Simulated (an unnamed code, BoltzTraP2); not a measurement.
# Band extrema and thermoelectric coefficients of RbCuCl2 (invented, alpha-NaFeO2 type), part 2 of 3

Aim: where do the bands of RbCuCl2 (invented, alpha-NaFeO2 type) have their extrema, how heavy are electrons and holes, and what Seebeck coefficient follows?

unnamed code; DFT LDA, scalar-relativistic, plane waves, PAW.

So far, gap on the ground-state mesh (eV): step 2 (a first look on a coarse mesh) 1.06; step 3 (relaxing cell and atoms) 1.36; step 4 (relaxing cell and atoms, k-mesh 9×9×9, smearing width 0.02 eV) 1.36. The relaxed cell has a = 3.856, c = 20.088 Å (conventional setting).

### 5. Tight relaxation

The runs that follow take small differences, which need a base closer to rest than an ordinary relaxation gives.

input.yaml reads:

```yaml
crystal:
  lattice:
    - [1.9278962211, 1.1130715657, 6.696122985]
    - [-1.9278962211, 1.1130715657, 6.696122985]
    - [0.0, -2.226142641, 6.6961230665]
  atoms:
    - { symbol: Rb, position: [1.0, 0.0, 0.0] }
    - { symbol: Cu, position: [0.5, 0.5, 0.5] }
    - { symbol: Cl, position: [0.2266256134, 0.2266256134, 0.2266256134] }
    - { symbol: Cl, position: [0.7733743866, 0.7733743866, 0.7733743866] }
kpoints:
  mp_grid: { grid: [9, 9, 9] }
hamiltonian:
  xc: lda
scf:
  occupations: { method: fixed }
output:
  forces: true
  stress: true
  eigenvalues: true
  write_density: true
  write_potential: true
  elf: true
  volumetric_format: npy
relax:
  adjacent_minimum: "off"
  f_tol: 0.001
  max_steps: 60
  cell: { stress_tol: 0.01 }
```

Run with:

```console
$ dft run input.yaml --threads 2 --pin off --max-ram 5120MiB --backend cpu --events-out ev --progress --plain --runs-dir out
```

Numbers of over 12 decimals in the logs are rounded to 6 here.

The program printed:

```text
[...]
Crystal: 4 atoms, lattice volume = 86.215 Å³
Basis set: ecut = 420 eV, 1709 PW (Γ), FFT grids on a1−a2, a2, −a2+a3
Bands: 26, of which v1, the nominal top of the filled ones, is band 21 counted from 1 (20 counted from 0)
Symmetry: 12 space group operations
[...]
k-points: 85 of 729
[...]
SCF iter   1: F=—  HF=-11818.681419 eV  |F-HF|=—  |Δ(HF+E_count)|=         —  Δρ=1.59e-2  dr2=1.27e-1  ethr=1.77e-3  ⟨swp⟩=4.7  Hψ=8576  notcnv=0  defer=244
[...]
SCF iter   8: F=-11818.648714 eV  HF=-11818.648714 eV  |F-HF|=5.48e-9  |Δ(HF+E_count)|=   9.06e-8  Δρ=3.16e-6  dr2=1.15e-8  ethr=2.38e-10  ⟨swp⟩=13.4  Hψ=19327  notcnv=0
SCF 1 converged in 8 iterations: F = -11818.648714 eV  dr2 = 1.15e-8
[...]
relax step   1: F+E_penalty+E_count = -11818.64871391 eV  Δ(F+E_penalty+E_count) = +0.000e0 eV  max|allowed force component| = 3.911e-3 eV/Å  Δτ_max = 0.0000 Å  P = +0.006 GPa  Ω = 86.215 Å³  (8 SCF iters, dr2 threshold 1.00e-7 eV, accepted)
Crystal: 4 atoms, lattice volume = 86.212 Å³
[...]
SCF iter   6: F=-11818.648716 eV  HF=-11818.648716 eV  |F-HF|=2.55e-11  |Δ(HF+E_count)|=  1.89e-10  Δρ=3.65e-7  dr2=7.67e-11  ethr=2.28e-12  ⟨swp⟩=10.0  Hψ=15073  notcnv=0
SCF 2 converged in 6 iterations: F = -11818.648716 eV  dr2 = 7.67e-11
relax step   2: F+E_penalty+E_count = -11818.64871640 eV  Δ(F+E_penalty+E_count) = -2.492e-6 eV  max|allowed force component| = 6.724e-4 eV/Å  Δτ_max = 0.0007 Å  P = +0.005 GPa  Ω = 86.212 Å³  energy of the carried Pulay correction = +3.879e-7 eV  (6 SCF iters, dr2 threshold 9.56e-10 eV, accepted)
[...]
SCF iter   7: F=-11818.648716 eV  HF=-11818.648716 eV  |F-HF|=3.64e-12  |Δ(HF+E_count)|=  7.28e-12  Δρ=2.92e-8  dr2=3.27e-13  ethr=1.00e-12  ⟨swp⟩=5.0  Hψ=8000  notcnv=0
SCF 3 converged in 7 iterations: F = -11818.648716 eV  dr2 = 3.27e-13
relax step   3: F+E_penalty+E_count = -11818.64871626 eV  Δ(F+E_penalty+E_count) = +1.471e-7 eV  max|allowed force component| = 6.750e-4 eV/Å  Δτ_max = 0.0000 Å  P = +0.005 GPa  Ω = 86.212 Å³  stress off target by 4.88e-3 GPa  SCF on the basis re-selected at this cell (its energy is not comparable with the rows above)  (7 SCF iters)
[...]
SCF converged after 7 iterations
Free energy (F): -11818.648716 eV
[...]
Internal energy: -11818.648716 eV  (E = F + TS)
E sigma→0 (E₀):  -11818.648716 eV
Fermi energy:    7.411505 eV
[...]
--- Forces (eV/Å), atoms counted from 1 ---
  atom   1  Rb    -0.00000000     0.00000000     0.00000000
  atom   2  Cu     0.00000000     0.00000000    -0.00000000
  atom   3  Cl    -0.00000000    -0.00000000    -0.00067503
  atom   4  Cl     0.00000000     0.00000000     0.00067503
  max |Σ_I F_I| component: 4.21e-30 eV/Å
--- Stress (GPa, compression-positive) ---
        0.004875       0.000000      -0.000000
        0.000000       0.004875      -0.000000
       -0.000000      -0.000000       0.004203
  P = ⅓ Tr σ = 0.0047 GPa (0.047 kbar)
--- Band table (eV; the first three rows and the last of 85) ---
  k-point 0: bands = [... 17 lower, 6.2949, 6.4738, 7.3325, 7.3325, 8.7720, 11.1438, 11.2101, 13.1900, ... 1 higher]
  k-point 1: bands = [... 17 lower, 6.3583, 6.5189, 7.2552, 7.3092, 9.2503, 11.3220, 11.4010, 13.0352, ... 1 higher]
  k-point 2: bands = [... 17 lower, 6.4590, 6.5595, 7.0887, 7.2826, 10.2086, 11.1943, 11.7203, 13.1123, ... 1 higher]
  k-point 84: bands = [... 17 lower, 6.3585, 6.5221, 7.2346, 7.3532, 10.3349, 10.4374, 11.1949, 12.8757, ... 1 higher]
--- Relaxed structure (2 steps of the walk, 2 accepted, 1 SCFs on fresh bases) ---
[...]
cell:  # Å, volume = 86.2117 Å³
    - [1.927779, 1.113004, 6.696704]
    - [-1.927779, 1.113004, 6.696704]
    - [0, -2.226008, 6.696704]
  atoms:
    - { symbol: Rb, position: [1.0, -1.6653345369377348e-16, 0.0] }
    - { symbol: Cu, position: [0.500000, 0.500000, 0.5] }
    - { symbol: Cl, position: [0.226658, 0.226658, 0.226658] }
    - { symbol: Cl, position: [0.773342, 0.773342, 0.773342] }
```

The job ended after 16 s (2 threads of Arm Neoverse V2, shared host; peak memory 0.46 GiB; 31 s of CPU time).

Little changed from the start: no atom moved by 0.005 Å and no cell edge by 0.1 %.

This step gave:

```
pressure                            : 0.004651 GPa
gap on the ground-state mesh        : 1.361 eV
direct gap on the ground-state mesh : 1.440 eV
```

ELF in the ac plane of the conventional cell at fractional y = 0.000, with atoms of Rb and Cu and Cl within 0.2 Å of it. It is the smooth field of the valence electrons, not physical close to the nuclei.

Values, 24 rows by 14 columns, each cell a mean:
```
0.61 0.72 0.80 0.69 0.40 0.14 0.05 0.05 0.07 0.21 0.54 0.76 0.79 0.67
0.36 0.31 0.21 0.13 0.18 0.32 0.45 0.49 0.40 0.25 0.13 0.15 0.25 0.34
0.01 0.02 0.07 0.19 0.37 0.52 0.61 0.63 0.58 0.47 0.28 0.12 0.04 0.02
0.24 0.19 0.13 0.10 0.13 0.16 0.18 0.19 0.18 0.15 0.11 0.11 0.16 0.22
0.77 0.79 0.74 0.56 0.30 0.14 0.10 0.10 0.11 0.19 0.41 0.65 0.76 0.78
0.53 0.70 0.83 0.82 0.61 0.29 0.10 0.07 0.15 0.42 0.73 0.84 0.80 0.62
0.80 0.77 0.66 0.47 0.25 0.12 0.09 0.09 0.09 0.14 0.34 0.56 0.72 0.79
0.19 0.15 0.09 0.10 0.25 0.44 0.58 0.61 0.53 0.35 0.15 0.07 0.11 0.17
0.01 0.01 0.02 0.07 0.19 0.30 0.39 0.41 0.36 0.26 0.13 0.04 0.02 0.01
0.04 0.04 0.06 0.11 0.19 0.26 0.30 0.31 0.29 0.23 0.15 0.08 0.05 0.04
0.14 0.12 0.12 0.17 0.35 0.55 0.66 0.68 0.62 0.48 0.27 0.15 0.12 0.13
0.57 0.41 0.22 0.13 0.13 0.18 0.23 0.24 0.22 0.17 0.13 0.16 0.29 0.49
0.43 0.32 0.19 0.14 0.17 0.26 0.33 0.35 0.30 0.21 0.13 0.15 0.23 0.38
0.11 0.11 0.12 0.20 0.38 0.55 0.65 0.67 0.63 0.49 0.28 0.14 0.11 0.11
0.03 0.03 0.04 0.08 0.13 0.18 0.21 0.22 0.20 0.16 0.11 0.06 0.04 0.03
0.01 0.01 0.02 0.09 0.24 0.40 0.50 0.52 0.47 0.34 0.17 0.06 0.02 0.01
0.32 0.26 0.16 0.09 0.17 0.34 0.48 0.52 0.43 0.28 0.14 0.12 0.20 0.29
0.82 0.82 0.76 0.60 0.34 0.14 0.06 0.05 0.09 0.21 0.46 0.68 0.79 0.82
0.51 0.69 0.83 0.81 0.59 0.28 0.10 0.07 0.15 0.40 0.72 0.84 0.80 0.60
0.75 0.72 0.62 0.43 0.22 0.12 0.10 0.10 0.10 0.14 0.30 0.52 0.68 0.75
0.13 0.10 0.08 0.10 0.16 0.22 0.25 0.26 0.24 0.21 0.14 0.09 0.09 0.11
0.02 0.02 0.06 0.17 0.38 0.55 0.65 0.66 0.61 0.49 0.30 0.12 0.04 0.02
0.52 0.46 0.34 0.18 0.13 0.22 0.34 0.38 0.30 0.19 0.15 0.25 0.39 0.50
0.45 0.65 0.82 0.77 0.49 0.17 0.04 0.03 0.07 0.29 0.64 0.81 0.76 0.54
```
Columns run along a (3.9 Å), rows up along c (20.1 Å), edges of the conventional cell, whose origin can differ from the input's. Atoms in or near the plane, at fractional coordinates: Rb at (0.00, 0.00), Cu at (0.00, 0.50), Cl at (0.00, 0.23), Cl at (0.00, 0.77).

Valence density in the ac plane of the conventional cell at fractional y = 0.000, with atoms of Rb and Cu and Cl within 0.2 Å of it. It is the smooth field of the valence electrons, not physical close to the nuclei.

Ten steps, logarithmic in the rise over the least value, from '0' (0 e/Å³) to '9' (29 e/Å³), each cell a mean:
```
44321000001234
10000000000001
00000111110000
00000111100000
33211000001233
23321000001343
22110000000122
00000011100000
00000011100000
00000000000000
11000111110001
98521000001369
87411000001258
00000111110000
00000000000000
00000011100000
00000011000000
33210000001123
23321000001343
32210000001122
00000111100000
00000111110000
11100000000011
44321000001344
```
Columns run along a (3.9 Å), rows up along c (20.1 Å), edges of the conventional cell, whose origin can differ from the input's. Atoms in or near the plane, at fractional coordinates: Rb at (0.00, 0.00), Cu at (0.00, 0.50), Cl at (0.00, 0.23), Cl at (0.00, 0.77).

Electrostatic potential energy in the ac plane of the conventional cell at fractional y = 0.000, with atoms of Rb and Cu and Cl within 0.2 Å of it. With pseudopotentials it is smooth inside the atoms' cores, unlike the true potential.

Ten even steps from '_' (-45 eV) to '@' (11 eV), each cell a mean:
```
....--##%%@@@@@@@@@@%%**::..
%%@@@@@@@@@@@@@@@@@@@@@@@@%%
@@@@@@@@@@@@@@@@@@@@@@@@@@@@
@@@@@@@@@@@@@@@@@@@@@@@@@@@@
==++##@@@@@@@@@@@@@@@@%%**++
____--##@@@@@@@@@@@@@@**::__
##%%%%@@@@@@@@@@@@@@@@@@%%##
@@@@@@@@@@%%%%%%%%%%@@@@@@@@
@@@@@@@@@@@@%%%%%%@@@@@@@@@@
@@@@@@@@@@@@@@@@@@@@@@@@@@@@
%%@@@@@@@@@@@@@@@@@@@@@@@@%%
....==%%@@@@@@@@@@@@@@**--..
::--++%%@@@@@@@@@@@@@@##==::
@@@@@@@@@@@@@@@@@@@@@@@@@@@@
@@@@@@@@@@@@@@@@@@@@@@@@@@@@
@@@@@@@@@@%%%%%%%%%%@@@@@@@@
@@@@@@@@@@@@%%%%%%@@@@@@@@@@
++**%%@@@@@@@@@@@@@@@@%%##**
____--##@@@@@@@@@@@@@@**..__
**##%%@@@@@@@@@@@@@@@@@@%%**
@@@@@@@@@@@@@@@@@@@@@@@@@@@@
@@@@@@@@@@@@@@@@@@@@@@@@@@@@
%%%%%%@@@@@@@@@@@@@@@@@@%%%%
____::**%%@@@@@@@@@@%%++..__
```
Columns run along a (3.9 Å; values clipped at the 3rd and 97th percentile), rows up along c (20.1 Å), edges of the conventional cell, whose origin can differ from the input's. Atoms in or near the plane, at fractional coordinates: Rb at (0.00, 0.00), Cu at (0.00, 0.50), Cl at (0.00, 0.23), Cl at (0.00, 0.77).

### 6. Bands over the whole zone

A mesh of 18×18×18 points at fixed density shows where the extrema lie and feeds the interpolation.

input.yaml reads:

```yaml
crystal:
  lattice:
    - [1.927779309, 1.1130040664, 6.6967036778]
    - [-1.927779309, 1.1130040664, 6.6967036778]
    - [0.0, -2.2260076425, 6.6967037593]
  atoms:
    - { symbol: Rb, position: [1.0, 0.0, 0.0] }
    - { symbol: Cu, position: [0.5, 0.5, 0.5] }
    - { symbol: Cl, position: [0.2266582618, 0.2266582618, 0.2266582618] }
    - { symbol: Cl, position: [0.7733417382, 0.7733417382, 0.7733417382] }
kpoints:
  mp_grid: { grid: [9, 9, 9] }
  band_path:
    path:
      - [[0.0, 0.0, 0.0], [0.5, 0.5, 0.5], [0.81491798, 0.18508202, 0.5]]
      - [[0.5, -0.18508202, 0.18508202], [0.5, 0.0, 0.0], [0.0, 0.0, 0.0], [0.34254101, -0.34254101, 0.0]]
      - [[0.65745899, 0.0, 0.34254101], [0.5, 0.0, 0.5], [0.0, 0.0, 0.0]]
    npoints: 8
hamiltonian:
  xc: lda
scf:
  occupations: { method: gaussian, width: 0.01 }
  n_extra_bands: 10
output:
  eigenvalues: true
  boltztrap: { nscf_kmesh: [18, 18, 18] }
checkpoint:
  read: start.run
  write: ck
  compress: false
  write_wavefunctions: false
  write_every: 100000
```

The program printed:

```text
Warning: checkpoint.read: basis.fft_grid_basis: the saved state records [[1, -1, 0], [0, 1, 0], [0, -1, 1]]; without it this run's FFT boxes would lie on [[1, 0, -1], [0, 1, -1], [0, 0, 1]]; this run lays them on the saved basis, on which the saved density and orbitals are stored
[...]
Crystal: 4 atoms, lattice volume = 86.212 Å³
Basis set: ecut = 420 eV, 1709 PW (Γ), FFT grids on a1−a2, a2, −a2+a3
Bands: 31, of which v1, the nominal top of the filled ones, is band 21 counted from 1 (20 counted from 0)
Symmetry: 12 space group operations
[...]
k-points: 85 of 729
[...]
SCF iter   3: F=-11818.648716 eV  HF=-11818.648716 eV  |F-HF|=4.87e-10  |Δ(HF+E_count)|=  3.49e-10  Δρ=8.27e-7  dr2=6.16e-10  ethr=3.58e-12  ⟨swp⟩=1.0  Hψ=6677  notcnv=0
SCF 1 converged in 3 iterations: F = -11818.648716 eV  dr2 = 6.16e-10
[...]
NSCF: frozen V_eff on 59 k-points
[...]
SCF converged after 3 iterations
Free energy (F): -11818.648716 eV
[...]
Internal energy: -11818.648716 eV  (E = F + TS)
E sigma→0 (E₀):  -11818.648716 eV
Fermi energy:    8.091817 eV
[...]
--- Band table (eV; the first three rows and the last of 85) ---
  k-point 0: bands = [... 17 lower, 6.2949, 6.4738, 7.3325, 7.3325, 8.7720, 11.1438, 11.2101, 13.1900, ... 6 higher]
  k-point 1: bands = [... 17 lower, 6.3583, 6.5189, 7.2552, 7.3092, 9.2503, 11.3220, 11.4010, 13.0352, ... 6 higher]
  k-point 2: bands = [... 17 lower, 6.4590, 6.5595, 7.0887, 7.2826, 10.2086, 11.1943, 11.7203, 13.1123, ... 6 higher]
  k-point 84: bands = [... 17 lower, 6.3585, 6.5221, 7.2346, 7.3532, 10.3349, 10.4374, 11.1949, 12.8757, ... 6 higher]
```

Elapsed: 25 s, on 2 threads; peak memory 0.86 GiB.

Numbers from this step:

```
direct gap on the ground-state mesh : 1.439 eV
```

The electronic bands at the labelled points (eV, zero at the Fermi level of the run; v1 is the highest filled band, c1 the lowest empty one):

| point | v4 | v3 | v2 | v1 | c1 | c2 | c3 | c4 |
| --- | --- | --- | --- | --- | --- | --- | --- | --- |
| Γ | -1.80 | -1.62 | -0.76 | -0.76 | 0.68 | 3.05 | 3.12 | 5.10 |
| halfway | -1.79 | -1.62 | -0.72 | -0.72 | 1.20 | 2.65 | 3.10 | 5.19 |
| T | -1.79 | -1.62 | -0.68 | -0.68 | 2.11 | 2.21 | 2.70 | 5.09 |
| halfway | -1.63 | -1.56 | -1.04 | -0.83 | 2.83 | 2.92 | 3.73 | 4.33 |
| H2 | -1.56 | -1.54 | -0.96 | -0.90 | 3.44 | 3.79 | 4.03 | 5.84 |
| jump to H0 | -1.56 | -1.54 | -0.96 | -0.90 | 3.44 | 3.79 | 4.03 | 5.84 |
| halfway | -1.58 | -1.57 | -0.94 | -0.93 | 3.04 | 3.21 | 4.77 | 5.11 |
| L | -1.65 | -1.61 | -0.89 | -0.74 | 2.29 | 3.02 | 4.28 | 5.83 |
| halfway | -1.62 | -1.54 | -1.03 | -0.81 | 2.32 | 3.00 | 3.69 | 5.13 |
| Γ | -1.80 | -1.62 | -0.76 | -0.76 | 0.68 | 3.05 | 3.12 | 5.10 |
| halfway | -1.59 | -1.57 | -0.98 | -0.95 | 2.74 | 3.29 | 3.62 | 4.90 |
| S0 | -1.55 | -1.54 | -0.98 | -0.91 | 3.42 | 3.85 | 4.04 | 5.82 |
| jump to S2 | -1.55 | -1.54 | -0.98 | -0.91 | 3.42 | 3.85 | 4.04 | 5.82 |
| halfway | -1.60 | -1.59 | -0.96 | -0.84 | 2.76 | 2.97 | 4.21 | 5.88 |
| F | -1.65 | -1.61 | -0.97 | -0.82 | 2.27 | 2.48 | 3.97 | 6.34 |
| halfway | -1.62 | -1.54 | -0.94 | -0.78 | 2.43 | 3.10 | 3.41 | 4.97 |
| Γ | -1.80 | -1.62 | -0.76 | -0.76 | 0.68 | 3.05 | 3.12 | 5.10 |

On this path the gap is indirect, 1.36 eV, with the valence top at T and the conduction bottom at Γ. The least direct gap is 1.44 eV.

### 7. Effective masses

Central differences along 13 directions give the curvature at each extremum. Two step lengths are used, which the caption names.

input.yaml, the sections that differ from step 6:

```yaml
kpoints:
  mp_grid: { grid: [9, 9, 9] }
output:
  eigenvalues: true
  eigenstates:
    kpoints:
      - [0.0, 0.0, 0.0]
      - [0.002454525, -0.002454525, 0.0]
      - [0.001417121, 0.001417121, -0.002834241]
      - [0.008526508, 0.008526508, 0.008526508]
      - [0.002737667, -0.000733555, -0.002004111]
      - [0.000733555, -0.002737667, 0.002004111]
      - [0.007764763, 0.00429354, 0.006029152]
      - [-0.00429354, -0.007764763, -0.006029152]
      [... 151 more points cut here ...]
# crystal, hamiltonian, scf, checkpoint: as in step 6
```

The program printed:

```text
[...]
Crystal: 4 atoms, lattice volume = 86.212 Å³
Basis set: ecut = 420 eV, 1709 PW (Γ), FFT grids on a1−a2, a2, −a2+a3
Bands: 31, of which v1, the nominal top of the filled ones, is band 21 counted from 1 (20 counted from 0)
Symmetry: 12 space group operations
[...]
k-points: 85 of 729
[...]
SCF iter   3: F=-11818.648716 eV  HF=-11818.648716 eV  |F-HF|=4.87e-10  |Δ(HF+E_count)|=  3.49e-10  Δρ=8.27e-7  dr2=6.16e-10  ethr=3.58e-12  ⟨swp⟩=1.0  Hψ=6677  notcnv=0
SCF 1 converged in 3 iterations: F = -11818.648716 eV  dr2 = 6.16e-10
[...]
SCF converged after 3 iterations
Free energy (F): -11818.648716 eV
[...]
Internal energy: -11818.648716 eV  (E = F + TS)
E sigma→0 (E₀):  -11818.648716 eV
Fermi energy:    8.091817 eV
[...]
--- Band table (eV; the first three rows and the last of 85) ---
  k-point 0: bands = [... 17 lower, 6.2949, 6.4738, 7.3325, 7.3325, 8.7720, 11.1438, 11.2101, 13.1900, ... 6 higher]
  k-point 1: bands = [... 17 lower, 6.3583, 6.5189, 7.2552, 7.3092, 9.2503, 11.3220, 11.4010, 13.0352, ... 6 higher]
  k-point 2: bands = [... 17 lower, 6.4590, 6.5595, 7.0887, 7.2826, 10.2086, 11.1943, 11.7203, 13.1123, ... 6 higher]
  k-point 84: bands = [... 17 lower, 6.3585, 6.5221, 7.2346, 7.3532, 10.3349, 10.4374, 11.1949, 12.8757, ... 6 higher]
```

Wall time 11 s (2 threads); peak memory 0.45 GiB.

This step gave:

```yaml
gap: 1.358 eV
least_direct_gap_at_the_extrema: 1.440 eV
```

Principal masses from central differences at 0.008 and 0.03 1/Å; none where several bands meet, where no mass tensor could be fitted or where the gap at the point is too small for a parabola. Band extrema:

| band | point | k1 | k2 | k3 | valleys in the zone | degeneracy | E - E_VBM (eV) | direct gap there (eV) | m1 (m_e) | m2 (m_e) | m3 (m_e) | DOS mass of one valley (m_e) | conductivity mass (m_e) | non-parabolicity (1/eV) |
| --- | --- | --- | --- | --- | --- | --- | --- | --- | --- | --- | --- | --- | --- | --- |
| conduction | Γ | 0 | 0 | 0 | 1 | 1 | 1.358 | 1.44 | 0.323 | 0.323 | 0.346 | 0.331 | 0.33 | - |
| valence | T | -0.5 | -0.5 | -0.5 | 1 | 2 | 0 | 2.79 | - | - | - | - | - | - |
| valence | L | 0 | 0 | -0.5 | 3 | 1 | -0.0653 | 3.037 | 1.04 | 3.05 | 10.9 | 3.26 | 2.18 | - |

Cartesian directions of the cell. Directional masses, by row:

| band | point | branch from the edge | offset from the edge (eV) | m along 100 (m_e) | m along 010 (m_e) | m along 001 (m_e) | m along 110 (m_e) | m along 101 (m_e) | m along 011 (m_e) | m along 111 (m_e) |
| --- | --- | --- | --- | --- | --- | --- | --- | --- | --- | --- |
| conduction | Γ | 1 | 0 | 0.323 | 0.323 | 0.346 | 0.323 | 0.334 | 0.334 | 0.33 |
| valence | T | 1 | 0 | 2.57 | 2.57 | 4.22 | 2.57 | 3.77 | 2.1 | 4.61 |
| valence | T | 2 | 0 | 0.717 | 0.717 | 4.22 | 0.717 | 1.16 | 1.53 | 0.885 |
| valence | L | 1 | 0 | 1.04 | 5.58 | 4.17 | 1.75 | 1.67 | 3.08 | 1.87 |

Band alignment, in eV, zero at the valence-band maximum:

|  | energy (eV) |
| --- | --- |
| conduction Γ | 1.36 |
| valence T | 0.00 |
| valence T | 0.00 |
| valence L | -0.07 |

The refined gap is 1.358 eV, within a few meV of the value on the ground-state mesh.

(Continued in part 3 of 3.)

[Launcher and loader lines and one remark on files are left out of these logs.]

[Logs are printed without paths, hosts, clocks, repeated set-up lines and the standing remarks that a program may print on its own settings, such as how far it seeks lower states.]

[Hosts, paths, dates, database ids (printed as entryN), source tags and the programs' standing remarks are cut or masked in the printed files.]
